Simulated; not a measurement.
**Ca on Ir(111): change of the work function**

Aim: the work function of Ir(111) at several coverages of Ca (fcc site), and the dipole that each adsorbate carries.

Main program and level: unnamed code; plane-wave DFT, PBE, built-in PAW.

## 1. Starting point

The cell holds 4 atoms: 4 Ir. Cell: a = 2.715 Å, b = 2.715 Å, c = 24.651 Å, α = 90.0°, β = 90.0°, γ = 60.0°. Vacuum lies along c.

## 2. The clean slab

The bare slab comes first, as the zero from which every change is counted. The two lowest layers are held at bulk places and the upper ones relax. The dipole correction removes the false field that a one-sided slab makes across the periodic vacuum, so each face gets a flat vacuum level of its own.

The input, input.yaml:

```yaml
crystal:
  lattice:
    - [2.7152900398, 0.0, 0.0]
    - [1.3576450199, 2.3515101531, 0.0]
    - [0.0, 0.0, 24.6510751011]
  atoms:
    - { symbol: Ir, position: [0.0, 0.0, 0.3650956383] }
    - { symbol: Ir, position: [0.3333333333, 0.3333333333, 0.4550318794] }
    - { symbol: Ir, position: [0.6666666667, 0.6666666667, 0.5449681206] }
    - { symbol: Ir, position: [0.0, 0.0, 0.6349043617] }
kpoints:
  mp_grid: { grid: [12, 12, 1] }
hamiltonian:
  xc: pbe
scf:
  occupations: { method: fermi_dirac, width: 0.1 }
  convergence: { dr2_threshold: 1.0e-08 }
efield:
  axis: 3
  dipole_correction: true
  ramp_position: 0.97
  ramp_width: 0.06
relax:
  f_tol: 0.02
  max_steps: 60
  constraints: [{ sites: [0, 1] }]
output:
  write_potential: true
  write_density: true
  volumetric_format: npy
```

The run is started by

```bash
dft run input.yaml --threads 4 --pin off --max-ram 16384MiB --backend cpu --events-out ev --progress --plain --runs-dir out
```

Numbers of over 12 decimals in the logs are rounded to 6 here.

Log:

```text
Engine: dft, aarch64-unknown-linux-gnu
Pseudopotentials: kind: paw
Pseudopotential: Ir, paw, valence charge 17, recommended cutoff 420 eV (normal), Ir.paw
Functional definition: PBE
  parameter kappa = 0.804
  parameter beta = 0.066725
  exchange = pbe_x(kappa = kappa, mu = beta*pi^2/3)
  correlation = pbe_c(beta = beta)
Crystal: 4 atoms, lattice volume = 157.398 Å³
Basis set: ecut = 420 eV, 3101 PW (Γ), exchange–correlation on 40×40×360 points (8 copies of the dense FFT grid, shifted against one another)
Bands: 41, of which v1, the nominal top of the filled ones, is band 34 counted from 1 (33 counted from 0)
Symmetry: 6 space group operations
k-points: 19 of 144 (time reversal used)
Non-local potential: Ir, projectors of the file, l = 0: 3, l = 1: 2, l = 2: 2, l = 3: 1
PAW form: soft (Blöchl's): semilocal exchange-correlation on the pseudo side does not see the compensation charge
PAW one-centre angular grid: Ir, 590 points (default); XC on 64 Gauss nodes
Initial density: superposition of atomic densities (neutral atoms: chi_scale 0, normalization atom), corrected by the library's trained network
Initial wavefunctions: pseudopotential atomic-orbital guess
Functional: x = pbe(κ = 0.804, μ = 0.219515), c = pbe(β = 0.066725)
SCF iter   1: F=—  HF=-47739.534662 eV  |F-HF|=—  |Δ(HF+E_count)|=         —  Δρ=6.19e-3  dr2=3.30e-1  ethr=1.77e-3  p=0.000 e·Å  D=9.34e-15 V/Å  ΔV_dip=-0.00 eV  dr2_dipole=3.62e-7  V_vac-E_F(+/−)=5.19/5.19 eV  ⟨swp⟩=7.8  Hψ=3557  notcnv=0  defer=2
efield: sawtooth ramp at fractional position 0.9700 (set: `efield.ramp_position`, or a place that a band, a saddle search or an elastic batch's reference lends), width 0.0600; the density the first Hamiltonian is built on has a dipole p = 0.000 e·Å; the dipole correction subtracts the counter field D = 9.34e-15 V/Å, which shifts the + side's vacuum level by -0.00 eV against the − side's; the planar-averaged density in the ramp window peaks in size at 1.1e-5 e/Å³
preconditioner: auto → LDOS  [metal: Δε(μ)=0.097 eV  Ē_g=6.266 eV  σ=0.100 eV  W_gap=0.23  n_scr=18 (ndim 8)  ℏωp=17.8 eV  f_vac=0.579  D(μ)=3.93/eV (n_scr^D=16)  β→1.0]
SCF iter   2: F=—  HF=-47739.532903 eV  |F-HF|=—  |Δ(HF+E_count)|=   1.76e-3  Δρ=2.42e-3  dr2=2.91e-2  ethr=4.85e-4  p=-0.000 e·Å  D=-4.09e-5 V/Å  ΔV_dip=0.00 eV  dr2_dipole=6.08e-7  V_vac-E_F(+/−)=5.47/5.47 eV  ⟨swp⟩=1.8  Hψ=981  notcnv=0  defer=3
SCF iter   3: F=—  HF=-47739.530415 eV  |F-HF|=—  |Δ(HF+E_count)|=   2.49e-3  Δρ=5.42e-4  dr2=4.60e-4  ethr=4.28e-5  p=-0.000 e·Å  D=-3.23e-6 V/Å  ΔV_dip=0.00 eV  dr2_dipole=1.63e-8  V_vac-E_F(+/−)=5.48/5.48 eV  ⟨swp⟩=1.8  Hψ=1050  notcnv=0  defer=3
SCF iter   4: F=—  HF=-47739.530408 eV  |F-HF|=—  |Δ(HF+E_count)|=   6.62e-6  Δρ=1.07e-4  dr2=1.71e-5  ethr=6.77e-7  p=-0.000 e·Å  D=-2.54e-6 V/Å  ΔV_dip=0.00 eV  dr2_dipole=5.97e-10  V_vac-E_F(+/−)=5.49/5.48 eV  ⟨swp⟩=2.5  Hψ=1492  notcnv=0  defer=3
SCF iter   5: F=—  HF=-47739.530409 eV  |F-HF|=—  |Δ(HF+E_count)|=   4.11e-8  Δρ=3.97e-5  dr2=2.38e-6  ethr=2.51e-8  p=-0.000 e·Å  D=-6.64e-7 V/Å  ΔV_dip=0.00 eV  dr2_dipole=1.81e-10  V_vac-E_F(+/−)=5.49/5.49 eV  ⟨swp⟩=3.4  Hψ=1824  notcnv=0  defer=3
SCF iter   6: F=—  HF=-47739.530404 eV  |F-HF|=—  |Δ(HF+E_count)|=   4.32e-6  Δρ=1.67e-5  dr2=6.18e-7  ethr=3.51e-9  p=-0.000 e·Å  D=-9.94e-7 V/Å  ΔV_dip=0.00 eV  dr2_dipole=8.41e-11  V_vac-E_F(+/−)=5.49/5.49 eV  ⟨swp⟩=2.4  Hψ=1311  notcnv=0  defer=3
SCF iter   7: F=—  HF=-47739.530405 eV  |F-HF|=—  |Δ(HF+E_count)|=   3.13e-7  Δρ=3.98e-6  dr2=5.26e-8  ethr=9.08e-10  p=-0.000 e·Å  D=-2.22e-7 V/Å  ΔV_dip=0.00 eV  dr2_dipole=2.79e-12  V_vac-E_F(+/−)=5.49/5.49 eV  ⟨swp⟩=2.8  Hψ=1526  notcnv=0  defer=3
SCF iter   8: F=-47739.530405 eV  HF=-47739.530405 eV  |F-HF|=7.63e-9  |Δ(HF+E_count)|=   1.76e-8  Δρ=1.09e-6  dr2=3.19e-9  ethr=1.47e-11  p=-0.000 e·Å  D=-3.88e-8 V/Å  ΔV_dip=0.00 eV  dr2_dipole=1.15e-14  V_vac-E_F(+/−)=5.49/5.49 eV  ⟨swp⟩=11.1  Hψ=6015  notcnv=0
SCF 1 converged in 8 iterations: F = -47739.530405 eV  dr2 = 3.19e-9
  greatest PAW one-centre occupation: 1.000 electrons in one spin orbital (limit 2), on the Ir atom at site 1 (counted from 0), in its partial waves of l = 0
relax step   1: F+E_penalty+E_count = -47739.53040454 eV  Δ(F+E_penalty+E_count) = +0.000e0 eV  max|allowed force component| = 1.352e-1 eV/Å  Δτ_max = 0.0000 Å  (8 SCF iters, accepted)
Initial density: handed on by an earlier stage of this run
Initial wavefunctions: those handed on with the density
iter 1 solved again at ethr=1.27e-4 eV; its pass at ethr=3.10e-3 eV (dr2=8.61e-2 eV) is discarded
SCF iter   1: F=—  HF=-47739.531032 eV  |F-HF|=—  |Δ(HF+E_count)|=         —  Δρ=2.46e-3  dr2=7.87e-2  ethr=1.27e-4  p=-0.000 e·Å  D=-3.38e-7 V/Å  ΔV_dip=0.00 eV  dr2_dipole=3.17e-2  V_vac-E_F(+/−)=5.48/5.48 eV  ⟨swp⟩=1.9  Hψ=2300  notcnv=0  defer=5
efield: sawtooth ramp at fractional position 0.9700 (set: `efield.ramp_position`, or a place that a band, a saddle search or an elastic batch's reference lends), width 0.0600; the density the first Hamiltonian is built on has a dipole p = -0.000 e·Å; the dipole correction subtracts the counter field D = -3.38e-7 V/Å, which shifts the + side's vacuum level by +0.00 eV against the − side's; the planar-averaged density in the ramp window peaks in size at 2.8e-6 e/Å³
preconditioner: auto → LDOS  [metal: Δε(μ)=0.080 eV  Ē_g=6.312 eV  σ=0.100 eV  W_gap=0.19  n_scr=18 (ndim 8)  ℏωp=17.8 eV  f_vac=0.582  D(μ)=3.84/eV (n_scr^D=16)  β→1.0]
SCF iter   2: F=—  HF=-47739.530295 eV  |F-HF|=—  |Δ(HF+E_count)|=   7.36e-4  Δρ=1.06e-3  dr2=4.86e-3  ethr=1.16e-4  p=0.002 e·Å  D=2.34e-3 V/Å  ΔV_dip=-0.06 eV  dr2_dipole=1.15e-3  V_vac-E_F(+/−)=5.44/5.50 eV  ⟨swp⟩=2.0  Hψ=965  notcnv=0  defer=5
SCF iter   3: F=—  HF=-47739.529492 eV  |F-HF|=—  |Δ(HF+E_count)|=   8.04e-4  Δρ=4.91e-4  dr2=1.58e-3  ethr=7.15e-6  p=0.000 e·Å  D=5.10e-4 V/Å  ΔV_dip=-0.01 eV  dr2_dipole=1.15e-5  V_vac-E_F(+/−)=5.48/5.49 eV  ⟨swp⟩=3.0  Hψ=1497  notcnv=0  defer=5
SCF iter   4: F=—  HF=-47739.529184 eV  |F-HF|=—  |Δ(HF+E_count)|=   3.08e-4  Δρ=7.79e-5  dr2=1.08e-5  ethr=2.32e-6  p=0.001 e·Å  D=9.35e-4 V/Å  ΔV_dip=-0.02 eV  dr2_dipole=1.05e-6  V_vac-E_F(+/−)=5.47/5.49 eV  ⟨swp⟩=2.2  Hψ=1153  notcnv=0  defer=5
SCF iter   5: F=—  HF=-47739.529177 eV  |F-HF|=—  |Δ(HF+E_count)|=   7.14e-6  Δρ=3.71e-5  dr2=3.99e-6  ethr=1.59e-8  p=0.001 e·Å  D=8.37e-4 V/Å  ΔV_dip=-0.02 eV  dr2_dipole=1.40e-8  V_vac-E_F(+/−)=5.47/5.50 eV  ⟨swp⟩=2.9  Hψ=1583  notcnv=0  defer=5
SCF iter   6: F=—  HF=-47739.529168 eV  |F-HF|=—  |Δ(HF+E_count)|=   8.34e-6  Δρ=9.86e-6  dr2=2.12e-7  ethr=5.87e-9  p=0.001 e·Å  D=7.52e-4 V/Å  ΔV_dip=-0.02 eV  dr2_dipole=6.16e-9  V_vac-E_F(+/−)=5.48/5.49 eV  ⟨swp⟩=2.2  Hψ=1200  notcnv=0  defer=5
SCF iter   7: F=—  HF=-47739.529168 eV  |F-HF|=—  |Δ(HF+E_count)|=   2.30e-7  Δρ=4.00e-6  dr2=3.19e-8  ethr=3.11e-10  p=0.001 e·Å  D=7.21e-4 V/Å  ΔV_dip=-0.02 eV  dr2_dipole=6.66e-9  V_vac-E_F(+/−)=5.48/5.49 eV  ⟨swp⟩=3.1  Hψ=1431  notcnv=0  defer=5
SCF iter   8: F=-47739.529169 eV  HF=-47739.529169 eV  |F-HF|=8.45e-9  |Δ(HF+E_count)|=   8.39e-8  Δρ=1.08e-6  dr2=2.71e-9  ethr=1.47e-11  p=0.001 e·Å  D=7.05e-4 V/Å  ΔV_dip=-0.02 eV  dr2_dipole=3.01e-10  V_vac-E_F(+/−)=5.48/5.49 eV  ⟨swp⟩=11.2  Hψ=5954  notcnv=0
SCF 2 converged in 8 iterations: F = -47739.529169 eV  dr2 = 2.71e-9
  greatest PAW one-centre occupation: 1.000 electrons in one spin orbital (limit 2), on the Ir atom at site 2 (counted from 0), in its partial waves of l = 0
relax step   2: F+E_penalty+E_count = -47739.52916854 eV  Δ(F+E_penalty+E_count) = +1.236e-3 eV  max|allowed force component| = 2.063e-1 eV/Å  Δτ_max = 0.0402 Å  (8 SCF iters, rejected (line search))
SCF iter   1: F=—  HF=-47739.532187 eV  |F-HF|=—  |Δ(HF+E_count)|=         —  Δρ=1.53e-3  dr2=2.86e-2  ethr=4.36e-4  p=0.001 e·Å  D=7.05e-4 V/Å  ΔV_dip=-0.02 eV  dr2_dipole=1.13e-2  V_vac-E_F(+/−)=5.48/5.50 eV  ⟨swp⟩=2.7  Hψ=1390  notcnv=0  defer=5
efield: sawtooth ramp at fractional position 0.9700 (set: `efield.ramp_position`, or a place that a band, a saddle search or an elastic batch's reference lends), width 0.0600; the density the first Hamiltonian is built on has a dipole p = 0.001 e·Å; the dipole correction subtracts the counter field D = 7.05e-4 V/Å, which shifts the + side's vacuum level by -0.02 eV against the − side's; the planar-averaged density in the ramp window peaks in size at 2.3e-6 e/Å³
preconditioner: auto → LDOS  [metal: Δε(μ)=0.082 eV  Ē_g=6.284 eV  σ=0.100 eV  W_gap=0.20  n_scr=18 (ndim 8)  ℏωp=17.8 eV  f_vac=0.581  D(μ)=3.88/eV (n_scr^D=16)  β→1.0]
SCF iter   2: F=—  HF=-47739.531721 eV  |F-HF|=—  |Δ(HF+E_count)|=   4.67e-4  Δρ=6.52e-4  dr2=1.43e-3  ethr=4.20e-5  p=-0.000 e·Å  D=-4.32e-4 V/Å  ΔV_dip=0.01 eV  dr2_dipole=2.25e-4  V_vac-E_F(+/−)=5.50/5.49 eV  ⟨swp⟩=2.1  Hψ=1154  notcnv=0  defer=5
SCF iter   3: F=—  HF=-47739.531476 eV  |F-HF|=—  |Δ(HF+E_count)|=   2.44e-4  Δρ=3.15e-4  dr2=6.21e-4  ethr=2.10e-6  p=0.000 e·Å  D=4.60e-4 V/Å  ΔV_dip=-0.01 eV  dr2_dipole=3.40e-6  V_vac-E_F(+/−)=5.48/5.49 eV  ⟨swp⟩=2.9  Hψ=1511  notcnv=0  defer=5
SCF iter   4: F=—  HF=-47739.531352 eV  |F-HF|=—  |Δ(HF+E_count)|=   1.24e-4  Δρ=4.39e-5  dr2=3.31e-6  ethr=9.13e-7  p=0.000 e·Å  D=1.92e-4 V/Å  ΔV_dip=-0.00 eV  dr2_dipole=7.79e-8  V_vac-E_F(+/−)=5.49/5.49 eV  ⟨swp⟩=2.1  Hψ=1153  notcnv=0  defer=5
SCF iter   5: F=—  HF=-47739.531341 eV  |F-HF|=—  |Δ(HF+E_count)|=   1.07e-5  Δρ=2.02e-5  dr2=1.03e-6  ethr=4.87e-9  p=0.000 e·Å  D=2.40e-4 V/Å  ΔV_dip=-0.01 eV  dr2_dipole=6.27e-9  V_vac-E_F(+/−)=5.49/5.49 eV  ⟨swp⟩=3.1  Hψ=1636  notcnv=0  defer=5
SCF iter   6: F=—  HF=-47739.531341 eV  |F-HF|=—  |Δ(HF+E_count)|=   3.79e-7  Δρ=8.03e-6  dr2=1.31e-7  ethr=1.52e-9  p=0.000 e·Å  D=2.78e-4 V/Å  ΔV_dip=-0.01 eV  dr2_dipole=2.79e-9  V_vac-E_F(+/−)=5.49/5.49 eV  ⟨swp⟩=2.2  Hψ=1171  notcnv=0  defer=5
SCF iter   7: F=—  HF=-47739.531342 eV  |F-HF|=—  |Δ(HF+E_count)|=   1.54e-7  Δρ=2.33e-6  dr2=1.11e-8  ethr=1.93e-10  p=0.000 e·Å  D=2.91e-4 V/Å  ΔV_dip=-0.01 eV  dr2_dipole=3.45e-9  V_vac-E_F(+/−)=5.49/5.49 eV  ⟨swp⟩=2.3  Hψ=1199  notcnv=0  defer=5
SCF iter   8: F=-47739.531342 eV  HF=-47739.531342 eV  |F-HF|=4.76e-9  |Δ(HF+E_count)|=   3.00e-8  Δρ=5.88e-7  dr2=7.07e-10  ethr=1.47e-11  p=0.000 e·Å  D=2.99e-4 V/Å  ΔV_dip=-0.01 eV  dr2_dipole=3.66e-11  V_vac-E_F(+/−)=5.49/5.49 eV  ⟨swp⟩=10.5  Hψ=5643  notcnv=0
SCF 3 converged in 8 iterations: F = -47739.531342 eV  dr2 = 7.07e-10
relax step   3: F+E_penalty+E_count = -47739.53134163 eV  Δ(F+E_penalty+E_count) = -9.371e-4 eV  max|allowed force component| = 2.789e-3 eV/Å  Δτ_max = 0.0158 Å  (8 SCF iters, accepted)
NSCF: frozen V_eff on 19 k-points
the band table was solved once a step of the walk had ended and its energy, with any forces and stress, was formed, with the checks that follow a solve (3881 applications of the Hamiltonian). They found nothing against the state; the energy, forces and stress were not computed again (output.eigenvalues in the input reference)
WARN: The output density's exchange-correlation potential varies sharply where the density is thin. Do not read a vacuum level from v_tot or v_xc, or from such a field of the output density. On a cell that repeats whose density bears no net charge and no dipole along the vacuum's axis use v_es (v_loc + v_h of the components); under efield.dipole_correction with no amplitude use v_es + v_field, which holds any externa [...]
SCF converged after 8 iterations
Free energy (F): -47739.531342 eV
Harris-Foulkes:  -47739.531342 eV  (|F-HF|=4.76e-9)
Internal energy: -47739.398849 eV  (E = F + TS)
E sigma→0 (E₀):  -47739.465095 eV
Entropy (-TS):   -0.132493 eV (-33.123 meV/atom)
Fermi energy:    5.735751 eV
Dipole field:    D = 0.000308 V/Å  (p = 0.000268 e·Å, saw-weighted, corrected)
Work function:   Φ+ = 5.4864 eV   Φ− = 5.4940 eV
Levels:          The Fermi level and band energies are counted from a zero that moves with the ramp; work functions are not
--- Per-component energies (eV) ---
  E_band       = -1671.576538
  E_kinetic    = 2486.113090
  E_local      = -117421.112916  (includes V_loc(G=0)·N_el)
  E_nonlocal   = 291.629511
  E_hartree    = 57547.560114
  E_xc         = -1068.589999
  E_vxc        = -1195.849487  (∫ρ·V_xc dr)
  E_paw        = -36893.549534  (= ΣΔE_a)
  E_vpaw       = -927.471881  (= ΣTr[D̂ρ^β])
  E_aug_tail   = 0.000219  (compensation charges beyond the density's cutoff)
  E_efield     = 0.000000  (sawtooth field / dipole correction)
  E_vefield    = 0.000096  (∫n·V_field dr)
  E_ewald      = 47318.550667
  E_smearing   = -0.132493  (= −TS)
  E_closure    = -0.000000  (closes the sum)
  Σ components = -47739.531342   (vs F -47739.531342, Δ=0.00e0)
--- Forces (eV/Å), atoms counted from 1 ---
  atom   1  Ir     0.00000000    -0.00000000     0.12831674
  atom   2  Ir    -0.00000000    -0.00000000    -0.13090793
  atom   3  Ir     0.00000000     0.00000000    -0.00020093
  atom   4  Ir    -0.00000000     0.00000000     0.00278891
  max |Σ_I F_I| component: 3.21e-6 eV/Å
--- Band table (eV; the first three rows and the last of 19) ---
  k-point 0: bands = [... 30 lower, 2.8245, 4.5654, 4.5654, 4.9154, 4.9154, 5.0203, 5.8533, 5.8533, ... 3 higher]
  k-point 1: bands = [... 30 lower, 3.0292, 4.3234, 4.3914, 4.3950, 4.8764, 4.9658, 5.3069, 5.8533, ... 3 higher]
  k-point 2: bands = [... 30 lower, 3.6025, 3.6292, 3.8672, 4.2957, 4.5009, 4.9807, 5.8191, 5.8473, ... 3 higher]
  k-point 18: bands = [... 30 lower, 4.4076, 4.4245, 5.5716, 6.0441, 6.1830, 6.1849, 11.3203, 11.4245, ... 3 higher]
--- Relaxed structure (3 steps of the walk, 2 accepted, 0 SCFs on fresh bases) ---
  F+E_penalty+E_count = -47739.53134163 eV   max|allowed force component| = 2.789e-3 eV/Å
  atoms:
    - { symbol: Ir, position: [0.0, 0.0, 0.365096] }
    - { symbol: Ir, position: [0.333333, 0.333333, 0.4550318794] }
    - { symbol: Ir, position: [0.666667, 0.666667, 0.544863] }
    - { symbol: Ir, position: [-7.456012734791833e-19, 0, 0.634264] }
```

Wall time 10 s (4 threads of Arm Neoverse V1, shared host); peak memory 0.47 GiB.

Relaxation path:

```csv
step,energy less that of the first step (eV),largest force component (eV/Å)
1,0.0000,0.1352
2,0.0012,0.2063
3,-0.0009,0.0028
```

Relaxation step 2 was tried and not accepted.

Forces are held to the 6 operations that the run works with; a distortion that breaks them can't arise in this run.

The atoms that moved most (Å):

```csv
atom,dx,dy,dz,length
Ir4,0.000,0.000,-0.016,0.016
```

Final coordinates:

```xyz
4
Lattice="2.7153 0.0000 0.0000 1.3576 2.3515 0.0000 0.0000 0.0000 24.6511" Properties=species:S:1:pos:R:3
Ir    0.0000    0.0000    9.0000
Ir    1.3576    0.7838   11.2170
Ir    2.7153    1.5677   13.4315
Ir    0.0000    0.0000   15.6353
```

Numbers from this step:

```
energy at zero smearing   : -47739.4651 eV
work function, upper face : 5.486 eV
dipole along the normal   : 2.68e-4 e·Å
```

Running mean over 2.217 Å of the planar mean; the ramp of the sawtooth is left out. Electron's electrostatic potential energy less the Fermi level against z:

z (Å), electron's electrostatic potential energy less the Fermi level (eV) and a bar from the least value:
```
      3.5        5.5 ##############################
      4.0        5.5 ##############################
      4.5        5.5 ##############################
      5.0        5.5 ##############################
      5.5        5.5 ##############################
      6.0        5.4 ##############################
      6.5        5.2 ##############################
      7.0        4.3 ############################
      7.5        0.8 #######################
      8.0       -5.5 #############
      8.5      -10.8 ####
      9.0      -12.7 #
      9.5      -13.1 #
     10.0      -13.3 
     10.5      -13.4 
     11.0      -13.5 
     11.5      -13.6 
     12.0      -13.6 
     12.5      -13.6 
     13.0      -13.6 
     13.5      -13.6 
     14.0      -13.6 
     14.5      -13.5 
     15.0      -13.3 
     15.5      -12.9 #
     16.0      -11.7 ###
     16.5       -7.2 ##########
     17.0       -0.8 ####################
     17.5        3.7 ###########################
     18.0        5.0 #############################
     18.5        5.4 ##############################
     19.0        5.5 ##############################
     19.5        5.5 ##############################
     20.0        5.5 ##############################
     20.5        5.5 ##############################
     21.0        5.5 ##############################
     21.5        5.5 ##############################
```

The relaxation took 3 steps and lowered the energy by 9.4e-4 eV; the largest force on the free atoms ends at 0.0028 eV/Å.

The work function of the upper face is 5.49 eV.

(Continued in part 2 of 3.)

[Logs are printed without paths, hosts, clocks, repeated set-up lines and the standing remarks that a program may print on its own settings, such as how far it seeks lower states.]

[Hosts, paths, dates, database ids (printed as entryN), source tags and the programs' standing remarks are cut or masked in the printed files.]

[Maps of the electrostatic potential energy from the program leave out the sawtooth potential of an applied field or a dipole correction, so their vacuum need not be flat; planar profiles and work functions include it.]
